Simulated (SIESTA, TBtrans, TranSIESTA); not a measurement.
# Green-function transport: 7 atomic layers of Ge(001) between CoSi2(001) leads (relaxed at zero bias, lead layers held), part 3 of 4

A study of how the conductance of 7 atomic layers of Ge(001) between CoSi2(001) leads (relaxed at zero bias, lead layers held) changes with the level of theory. The current runs along the third cell vector; the first and last atoms are layers of the leads.

SIESTA 5.4.2, TranSIESTA 5.4.2 and TBtrans 5.4.2; PBE, numerical atomic orbitals (DZP), PseudoDojo norm-conserving files converted to PSML; other levels are named step by step (the session's first sound run).

So far, conductance (G₀): step 5 (transmission at zero bias) 0.180. Also open channels of the lead: step 5 1.54.

## Step 6: Self-consistent junction, 0 V, case periodic cell

This step: PBE, numerical atomic orbitals (DZP), PseudoDojo norm-conserving files converted to PSML; periodic run of the junction (SIESTA 5.4.2).

Changed here: periodic cell. A periodic run needs no contour and no self-energies in its cycle; at zero bias it agrees with the open one where the leads screen well.

The input, DEV.fdf:

```
SystemLabel DEV
NumberOfAtoms 45
NumberOfSpecies 3
%block ChemicalSpeciesLabel
  1 27 Co
  2 14 Si
  3 32 Ge
%endblock ChemicalSpeciesLabel
LatticeConstant 1.0 Ang
%block LatticeVectors
  3.818377 0.000000 0.000000
  0.000000 3.818377 0.000000
  0.000000 0.000000 44.426000
%endblock LatticeVectors
AtomicCoordinatesFormat Ang
%block AtomicCoordinatesAndAtomicSpecies
  0.000000 0.000000 0.675000 1
  1.909188 0.000000 2.025000 2
  0.000000 1.909188 2.025000 2
  1.909188 1.909188 3.375000 1
  1.909188 0.000000 4.725000 2
  0.000000 1.909188 4.725000 2
  0.000000 0.000000 6.075000 1
  1.909188 0.000000 7.425000 2
  0.000000 1.909188 7.425000 2
  1.909188 1.909188 8.775000 1
  1.909188 0.000000 10.125000 2
  0.000000 1.909188 10.125000 2
  -0.000001 -0.000001 11.442311 1
  1.909188 -0.000000 12.689520 2
  -0.000000 1.909188 12.711529 2
  1.909188 1.909189 14.090403 1
  1.909188 0.000000 15.190338 2
  -0.000000 1.909188 15.393352 2
  -0.000000 -0.000001 17.021810 3
  1.909188 -0.000000 18.604678 3
  1.909188 1.909188 20.080053 3
  -0.000000 1.909188 21.539205 3
  -0.000000 -0.000000 23.000565 3
  1.909188 -0.000001 24.478054 3
  1.909188 1.909188 26.066245 3
  1.909188 -0.000000 27.915631 2
  -0.000000 1.909188 27.702505 2
  0.000001 -0.000000 29.016296 1
  1.909188 -0.000000 30.432092 2
  0.000000 1.909188 30.411572 2
  1.909189 1.909188 31.685501 1
  1.909188 -0.000000 33.029197 2
  0.000000 1.909188 33.017690 2
  0.000000 0.000000 34.301000 1
  1.909188 0.000000 35.651000 2
  0.000000 1.909188 35.651000 2
  1.909188 1.909188 37.001000 1
  1.909188 0.000000 38.351000 2
  0.000000 1.909188 38.351000 2
  0.000000 0.000000 39.701000 1
  1.909188 0.000000 41.051000 2
  0.000000 1.909188 41.051000 2
  1.909188 1.909188 42.401000 1
  1.909188 0.000000 43.751000 2
  0.000000 1.909188 43.751000 2
%endblock AtomicCoordinatesAndAtomicSpecies
XC.Functional GGA
XC.Authors PBE
PAO.BasisSize DZP
PAO.EnergyShift 0.01 Ry
PAO.SplitNorm 0.15
Mesh.Cutoff 300 Ry
ElectronicTemperature 300 K
Spin non-polarized
MaxSCFIterations 200
SCF.MustConverge true
SCF.DM.Tolerance 0.0001
SCF.H.Tolerance 0.001 eV
SCF.Mixer.Method Pulay
SCF.Mixer.Weight 0.05
SCF.Mixer.History 10
WriteMullikenPop 1
%block kgrid.MonkhorstPack
  8 0 0 0.0
  0 8 0 0.0
  0 0 2 0.0
%endblock kgrid.MonkhorstPack
%block TS.Elecs
  Left
  Right
%endblock TS.Elecs
%block TS.Elec.Left
  HS ELEC.TSHS
  DM-init bulk
  chemical-potential Left
  semi-inf-direction -A3
  electrode-position 1
  bulk true
  Eta 0.0001 eV
  Out-of-core true
  tbt.Out-of-core false
%endblock TS.Elec.Left
%block TS.Elec.Right
  HS ELEC.TSHS
  DM-init bulk
  chemical-potential Right
  semi-inf-direction +A3
  electrode-position end -1
  bulk true
  Eta 0.0001 eV
  Out-of-core true
  tbt.Out-of-core false
%endblock TS.Elec.Right
%block TS.ChemPots
  Left
  Right
%endblock TS.ChemPots
%block TS.ChemPot.Left
  mu V/2
  contour.eq
    begin
      C-Left
      T-Left
    end
%endblock TS.ChemPot.Left
%block TS.Contour.C-Left
  part circle
  from -120.0 eV + V/2 to -10 kT + V/2
  points 40
  method g-legendre
%endblock TS.Contour.C-Left
%block TS.Contour.T-Left
  part tail
  from prev to inf
  points 10
  method g-fermi
%endblock TS.Contour.T-Left
%block TS.ChemPot.Right
  mu -V/2
  contour.eq
    begin
      C-Right
      T-Right
    end
%endblock TS.ChemPot.Right
%block TS.Contour.C-Right
  part circle
  from -120.0 eV - V/2 to -10 kT - V/2
  points 40
  method g-legendre
%endblock TS.Contour.C-Right
%block TS.Contour.T-Right
  part tail
  from prev to inf
  points 10
  method g-fermi
%endblock TS.Contour.T-Right
TS.Elecs.Neglect.Principal true
TS.Contours.Eq.Pole 2.5 eV
%block TS.Contours.nEq
  neq
%endblock TS.Contours.nEq
%block TS.Contour.nEq.neq
  part line
  from -|V|/2 - 5 kT to |V|/2 + 5 kT
  delta 0.02 eV
  method mid-rule
%endblock TS.Contour.nEq.neq
Diag.ParallelOverK true
SaveElectrostaticPotential true
DM.UseSaveDM true
SolutionMethod diagon
TS.HS.Save true
```

On the command line:

```bash
OMP_NUM_THREADS=1 mpirun -n 4 siesta DEV.fdf > periodic.scf0.out
```

The log of the run:

```text
[...]
initatomlists: Number of atoms, orbitals, and projectors:     45   692   810
siesta: k-grid: Number of k-points = 77
Attempting to read DM from file... Failed...
InitMesh: MESH = 40 x 40 x 480 = 768000
[...]
iscf     Eharris(eV)        E_KS(eV)     FreeEng(eV)     dDmax    Ef(eV) dHmax(eV)
[...]
scf:   29   -69968.945517   -69968.945516   -69968.972058  0.000038 -4.418902  0.001617
   scf:   30   -69968.945520   -69968.945518   -69968.972059  0.000111 -4.418831  0.001508
   scf:   31   -69968.945519   -69968.945519   -69968.972060  0.000074 -4.418763  0.001055
   scf:   32   -69968.945518   -69968.945518   -69968.972060  0.000026 -4.418721  0.000364
[...]
SCF Convergence by DM+H criterion
max |DM_out - DM_in|         :     0.0000259459
max |H_out - H_in|      (eV) :     0.0003642579
SCF cycle converged after 32 iterations
siesta:         Total =  -69968.945518
siesta:         Fermi =      -4.418721
Job completed
```

Elapsed: 14 min, on 4 MPI ranks of Arm Neoverse V1, shared host; peak memory 1.8 GiB.

Counted from each run's Fermi level, the end layer's on-site energies lie 0.039 eV from those of the bulk electrode, a small step on average.

## Step 7: Transmission at zero bias, case periodic cell

This step: PBE, numerical atomic orbitals (DZP), PseudoDojo norm-conserving files converted to PSML; Hamiltonian of the periodic cell between leads' self-energies (TBtrans 5.4.2).

The input, TBT.fdf:

```
TS.Voltage 0 eV
TBT.HS DEV.TSHS
%block TBT.k
  14 0 0 0.0
  0 14 0 0.0
  0 0 1 0.0
%endblock TBT.k
%block TBT.Contour.line
  from -0.62 eV to 0.62 eV
  delta 0.04 eV
  method mid-rule
%endblock TBT.Contour.line
TBT.T.Bulk true
TBT.DOS.Gf true
TBT.T.Eig 0
TBT.Elecs.Eta 0.0001 eV
%include DEV.fdf
```

On the command line:

```bash
OMP_NUM_THREADS=1 mpirun -n 4 tbtrans TBT.fdf > periodic.tbt0.out
```

The log of the run:

```text
[set-up: chosen lines alone; mixer, timer, moment and ruler lines and repeats of a warning are left out throughout]
                           *  WELCOME TO TBtrans  *
reinit: Reading from file TBT.fdf
reinit: System Label: DEV
tbt: Number of transport k-points = 100
tbt: Electronic temperature (reference)             =  300.0000 K
tbt: No applied bias
tbt:           >> Electrodes <<
tbt: >> Left
tbt:   Chemical shift                               =    0.000000 eV
tbt:   Electronic temperature                       =  300.000000 K
[...]
tbt:   Electronic temperature                       =  300.000000 K
tbt:   Electrode self-energy imaginary Eta          =  0.1000E-03 eV
ts:              >> TBtrans contour <<
 Left principal cell is perfect!
 Right principal cell is perfect!
Region (21): [A]-device
  [ 13 -- 33 ]
  [ 1 -- 12 ]
  [ 13 -- 19 ]
  [ 34 -- 45 ]
  [ 26 -- 33 ]
Region (4): [TRI] device region
tbt: [memory] sum of electrode and sparse: 28.047 MB
tbt: Estimated file size of DEV.TBT.nc: 8.230 MB
[...]
Currents (ensure entire Fermi function window):
Left -> Right, V [V] / I [A]:  0.00000     V /  0.00000     A
Left -> Right, V [V] / P [W]:  0.00000     V /  0.00000     W
```

It took 6.2 min on 4 MPI ranks; peak memory 0.29 GiB.

One spin. The transmission by energy, zero at the Fermi level:

| energy (eV) | transmission |
| --- | --- |
| -0.600 | 0.281 |
| -0.560 | 0.287 |
| -0.520 | 0.288 |
| -0.480 | 0.259 |
| -0.440 | 0.240 |
| -0.400 | 0.228 |
| -0.360 | 0.216 |
| -0.320 | 0.215 |
| -0.280 | 0.202 |
| -0.240 | 0.198 |
| -0.200 | 0.193 |
| -0.160 | 0.185 |
| -0.120 | 0.186 |
| -0.080 | 0.196 |
| -0.040 | 0.183 |
| 0.000 | 0.191 |
| 0.040 | 0.175 |
| 0.080 | 0.187 |
| 0.120 | 0.179 |
| 0.160 | 0.167 |
| 0.200 | 0.169 |
| 0.240 | 0.174 |
| 0.280 | 0.174 |
| 0.320 | 0.169 |
| 0.360 | 0.183 |
| 0.400 | 0.175 |
| 0.440 | 0.164 |
| 0.480 | 0.138 |
| 0.520 | 0.157 |
| 0.560 | 0.164 |
| 0.600 | 0.154 |

The conductance is 0.185 G0, 2.9 % over that of the case PBE, DZP. Per area that is a resistance of 0.0102 Ω µm², or 8.95 fΩ m² once the contact resistance of the lead's 1.539 channels (thermal mean) is taken off.

## Step 8: Self-consistent junction, 0 V, case basis SZP, periodic cell

This step: PBE, numerical atomic orbitals (SZP), PseudoDojo norm-conserving files converted to PSML; periodic run of the junction (SIESTA 5.4.2).

Changed here: basis SZP, periodic cell. A smaller basis is cheaper as a rule and a larger one more complete; the conductance shows what that is worth. The electrode was run again at this level first.

Edit DEV.fdf of step 6 so:

```diff
@@ -64,3 +64,3 @@
 XC.Authors PBE
-PAO.BasisSize DZP
+PAO.BasisSize SZP
 PAO.EnergyShift 0.01 Ry
```

On the command line:

```bash
OMP_NUM_THREADS=1 mpirun -n 4 siesta DEV.fdf > szp.scf0.out
```

The log of the run:

```text
[...]
initatomlists: Number of atoms, orbitals, and projectors:     45   488   810
siesta: k-grid: Number of k-points = 77
Attempting to read DM from file... Failed...
InitMesh: MESH = 40 x 40 x 480 = 768000
[...]
iscf     Eharris(eV)        E_KS(eV)     FreeEng(eV)     dDmax    Ef(eV) dHmax(eV)
[...]
scf:   26   -69957.304339   -69957.304341   -69957.330674  0.000096 -4.386400  0.001929
   scf:   27   -69957.304337   -69957.304339   -69957.330674  0.000050 -4.386334  0.001267
   scf:   28   -69957.304337   -69957.304338   -69957.330674  0.000024 -4.386300  0.001323
   scf:   29   -69957.304336   -69957.304337   -69957.330674  0.000028 -4.386260  0.000902
[...]
SCF Convergence by DM+H criterion
max |DM_out - DM_in|         :     0.0000280517
max |H_out - H_in|      (eV) :     0.0009023686
SCF cycle converged after 29 iterations
siesta:         Total =  -69957.304337
siesta:         Fermi =      -4.386260
Job completed
```

The job ended after 5.4 min (4 MPI ranks; peak memory 1.5 GiB).

Counted from each run's Fermi level, the end layer's on-site energies lie 0.038 eV from those of the bulk electrode, a small step on average. The largest force on an atom between the electrode layers is 0.41 eV/Å.

## Step 9: T(E) at 0 V, case basis SZP, periodic cell

This step: PBE, numerical atomic orbitals (SZP), PseudoDojo norm-conserving files converted to PSML; Hamiltonian of the periodic cell between leads' self-energies (TBtrans 5.4.2).

TBT.fdf is that of step 7.

On the command line:

```bash
OMP_NUM_THREADS=1 mpirun -n 4 tbtrans TBT.fdf > szp.tbt0.out
```

The log of the run:

```text
[set-up: chosen lines alone; mixer, timer, moment and ruler lines and repeats of a warning are left out throughout]
                           *  WELCOME TO TBtrans  *
reinit: Reading from file TBT.fdf
reinit: System Label: DEV
tbt: Number of transport k-points = 100
tbt: Electronic temperature (reference)             =  300.0000 K
tbt: No applied bias
tbt:           >> Electrodes <<
tbt: >> Left
tbt:   Chemical shift                               =    0.000000 eV
tbt:   Electronic temperature                       =  300.000000 K
[...]
tbt:   Electronic temperature                       =  300.000000 K
tbt:   Electrode self-energy imaginary Eta          =  0.1000E-03 eV
ts:              >> TBtrans contour <<
 Left principal cell is perfect!
 Right principal cell is perfect!
Region (21): [A]-device
  [ 13 -- 33 ]
  [ 1 -- 12 ]
  [ 13 -- 19 ]
  [ 34 -- 45 ]
  [ 26 -- 33 ]
Region (4): [TRI] device region
tbt: [memory] sum of electrode and sparse: 18.514 MB
tbt: Estimated file size of DEV.TBT.nc: 5.816 MB
[...]
Currents (ensure entire Fermi function window):
Left -> Right, V [V] / I [A]:  0.00000     V /  0.00000     A
Left -> Right, V [V] / P [W]:  0.00000     V /  0.00000     W
```

It took 2.2 min on 4 MPI ranks; peak memory 0.24 GiB.

One spin. Table of transmission by energy, zero at the Fermi level:

| energy (eV) | transmission |
| --- | --- |
| -0.600 | 0.279 |
| -0.560 | 0.253 |
| -0.520 | 0.247 |
| -0.480 | 0.252 |
| -0.440 | 0.225 |
| -0.400 | 0.214 |
| -0.360 | 0.204 |
| -0.320 | 0.196 |
| -0.280 | 0.187 |
| -0.240 | 0.185 |
| -0.200 | 0.183 |
| -0.160 | 0.188 |
| -0.120 | 0.174 |
| -0.080 | 0.195 |
| -0.040 | 0.181 |
| 0.000 | 0.192 |
| 0.040 | 0.169 |
| 0.080 | 0.178 |
| 0.120 | 0.183 |
| 0.160 | 0.172 |
| 0.200 | 0.166 |
| 0.240 | 0.164 |
| 0.280 | 0.173 |
| 0.320 | 0.186 |
| 0.360 | 0.193 |
| 0.400 | 0.162 |
| 0.440 | 0.149 |
| 0.480 | 0.130 |
| 0.520 | 0.136 |
| 0.560 | 0.169 |
| 0.600 | 0.153 |

The conductance is 0.183 G0, 1.6 % over that of the case PBE, DZP. Per area that is a resistance of 0.0103 Ω µm², or 9.06 fΩ m² once the contact resistance of the lead's 1.511 channels (thermal mean) is taken off.

## Step 10: Self-consistent junction, 0 V, case functional LDA, periodic cell

This step: LDA, numerical atomic orbitals (DZP), PseudoDojo norm-conserving files converted to PSML; periodic run of the junction (SIESTA 5.4.2).

Changed here: functional LDA, periodic cell. The functional moves the levels of the channel against the Fermi level. The electrode was run again at this level first.

Edit DEV.fdf of step 8 so:

```diff
@@ -62,5 +62,5 @@
 %endblock AtomicCoordinatesAndAtomicSpecies
-XC.Functional GGA
-XC.Authors PBE
-PAO.BasisSize SZP
+XC.Functional LDA
+XC.Authors PW92
+PAO.BasisSize DZP
 PAO.EnergyShift 0.01 Ry
```

On the command line:

```bash
OMP_NUM_THREADS=1 mpirun -n 4 siesta DEV.fdf > lda.scf0.out
```

The log of the run:

```text
[...]
initatomlists: Number of atoms, orbitals, and projectors:     45   692   810
siesta: k-grid: Number of k-points = 77
Attempting to read DM from file... Failed...
InitMesh: MESH = 40 x 40 x 480 = 768000
[...]
iscf     Eharris(eV)        E_KS(eV)     FreeEng(eV)     dDmax    Ef(eV) dHmax(eV)
[...]
scf:   29   -69913.310566   -69913.310567   -69913.338530  0.000024 -4.673164  0.002229
   scf:   30   -69913.310565   -69913.310566   -69913.338530  0.000024 -4.673161  0.001716
   scf:   31   -69913.310566   -69913.310566   -69913.338530  0.000022 -4.673154  0.001317
   scf:   32   -69913.310563   -69913.310564   -69913.338531  0.000034 -4.673146  0.000476
[...]
SCF Convergence by DM+H criterion
max |DM_out - DM_in|         :     0.0000341063
max |H_out - H_in|      (eV) :     0.0004756899
SCF cycle converged after 32 iterations
siesta:         Total =  -69913.310564
siesta:         Fermi =      -4.673146
Job completed
```

Wall time 14 min (4 MPI ranks); peak memory 1.8 GiB.

Counted from each run's Fermi level, the end layer's on-site energies lie 0.038 eV from those of the bulk electrode, a small step on average. The largest force on an atom between the electrode layers is 0.30 eV/Å.

## Step 11: Transmission at zero bias, case functional LDA, periodic cell

This step: LDA, numerical atomic orbitals (DZP), PseudoDojo norm-conserving files converted to PSML; Hamiltonian of the periodic cell between leads' self-energies (TBtrans 5.4.2).

TBT.fdf is that of step 9.

On the command line:

```bash
OMP_NUM_THREADS=1 mpirun -n 4 tbtrans TBT.fdf > lda.tbt0.out
```

The log of the run:

```text
[set-up: chosen lines alone; mixer, timer, moment and ruler lines and repeats of a warning are left out throughout]
                           *  WELCOME TO TBtrans  *
reinit: Reading from file TBT.fdf
reinit: System Label: DEV
tbt: Number of transport k-points = 100
tbt: Electronic temperature (reference)             =  300.0000 K
tbt: No applied bias
tbt:           >> Electrodes <<
tbt: >> Left
tbt:   Chemical shift                               =    0.000000 eV
tbt:   Electronic temperature                       =  300.000000 K
[...]
tbt:   Electronic temperature                       =  300.000000 K
tbt:   Electrode self-energy imaginary Eta          =  0.1000E-03 eV
ts:              >> TBtrans contour <<
 Left principal cell is perfect!
 Right principal cell is perfect!
Region (21): [A]-device
  [ 13 -- 33 ]
  [ 1 -- 12 ]
  [ 13 -- 19 ]
  [ 34 -- 45 ]
  [ 26 -- 33 ]
Region (4): [TRI] device region
tbt: [memory] sum of electrode and sparse: 27.822 MB
tbt: Estimated file size of DEV.TBT.nc: 8.230 MB
[...]
Currents (ensure entire Fermi function window):
Left -> Right, V [V] / I [A]:  0.00000     V /  0.00000     A
Left -> Right, V [V] / P [W]:  0.00000     V /  0.00000     W
```

Run time: 6.3 min. Hardware: 4 MPI ranks; peak memory 0.29 GiB.

One spin. Transmission against energy, zero at the Fermi level:

| energy (eV) | transmission |
| --- | --- |
| -0.600 | 0.297 |
| -0.560 | 0.297 |
| -0.520 | 0.302 |
| -0.480 | 0.274 |
| -0.440 | 0.252 |
| -0.400 | 0.238 |
| -0.360 | 0.227 |
| -0.320 | 0.226 |
| -0.280 | 0.211 |
| -0.240 | 0.208 |
| -0.200 | 0.203 |
| -0.160 | 0.196 |
| -0.120 | 0.194 |
| -0.080 | 0.208 |
| -0.040 | 0.194 |
| 0.000 | 0.200 |
| 0.040 | 0.184 |
| 0.080 | 0.198 |
| 0.120 | 0.190 |
| 0.160 | 0.178 |
| 0.200 | 0.179 |
| 0.240 | 0.184 |
| 0.280 | 0.201 |
| 0.320 | 0.174 |
| 0.360 | 0.192 |
| 0.400 | 0.181 |
| 0.440 | 0.172 |
| 0.480 | 0.150 |
| 0.520 | 0.170 |
| 0.560 | 0.174 |
| 0.600 | 0.162 |

The conductance is 0.195 G0, 8.6 % over that of the case PBE, DZP. Per area that is a resistance of 0.00964 Ω µm², or 8.43 fΩ m² once the contact resistance of the lead's 1.551 channels (thermal mean) is taken off.

## Step 12: The junction at zero bias

This step: PBE, numerical atomic orbitals (DZP), PseudoDojo norm-conserving files converted to PSML; periodic run of the junction (SIESTA 5.4.2).

 The transverse mesh named in this case acts in the transmission step alone.

Edit DEV.fdf of step 10 so:

```diff
@@ -62,4 +62,4 @@
 %endblock AtomicCoordinatesAndAtomicSpecies
-XC.Functional LDA
-XC.Authors PW92
+XC.Functional GGA
+XC.Authors PBE
 PAO.BasisSize DZP
```

On the command line:

```bash
OMP_NUM_THREADS=1 mpirun -n 4 siesta DEV.fdf > dense.scf0.out
```

The log of the run:

```text
[...]
initatomlists: Number of atoms, orbitals, and projectors:     45   692   810
siesta: k-grid: Number of k-points = 77
Attempting to read DM from file... Failed...
InitMesh: MESH = 40 x 40 x 480 = 768000
[...]
iscf     Eharris(eV)        E_KS(eV)     FreeEng(eV)     dDmax    Ef(eV) dHmax(eV)
[...]
scf:   29   -69968.945517   -69968.945516   -69968.972058  0.000038 -4.418902  0.001617
   scf:   30   -69968.945520   -69968.945518   -69968.972059  0.000111 -4.418831  0.001508
   scf:   31   -69968.945519   -69968.945519   -69968.972060  0.000074 -4.418763  0.001055
   scf:   32   -69968.945518   -69968.945518   -69968.972060  0.000026 -4.418721  0.000364
[...]
SCF Convergence by DM+H criterion
max |DM_out - DM_in|         :     0.0000259459
max |H_out - H_in|      (eV) :     0.0003642579
SCF cycle converged after 32 iterations
siesta:         Total =  -69968.945518
siesta:         Fermi =      -4.418721
Job completed
```

It took 13 min on 4 MPI ranks; peak memory 1.8 GiB.

Counted from each run's Fermi level, the end layer's on-site energies lie 0.039 eV from those of the bulk electrode, a small step on average.

(Continued in part 4 of 4.)

[Logs are printed without paths, hosts, clocks, repeated set-up lines and the standing remarks that a program may print on its own settings, such as how far it seeks lower states.]

[Hosts, paths, dates, database ids (printed as entryN), source tags and the programs' standing remarks are cut or masked in the printed files.]

[The hand estimate by Mott's formula is printed only where it lies within 25 % of the full integral.]
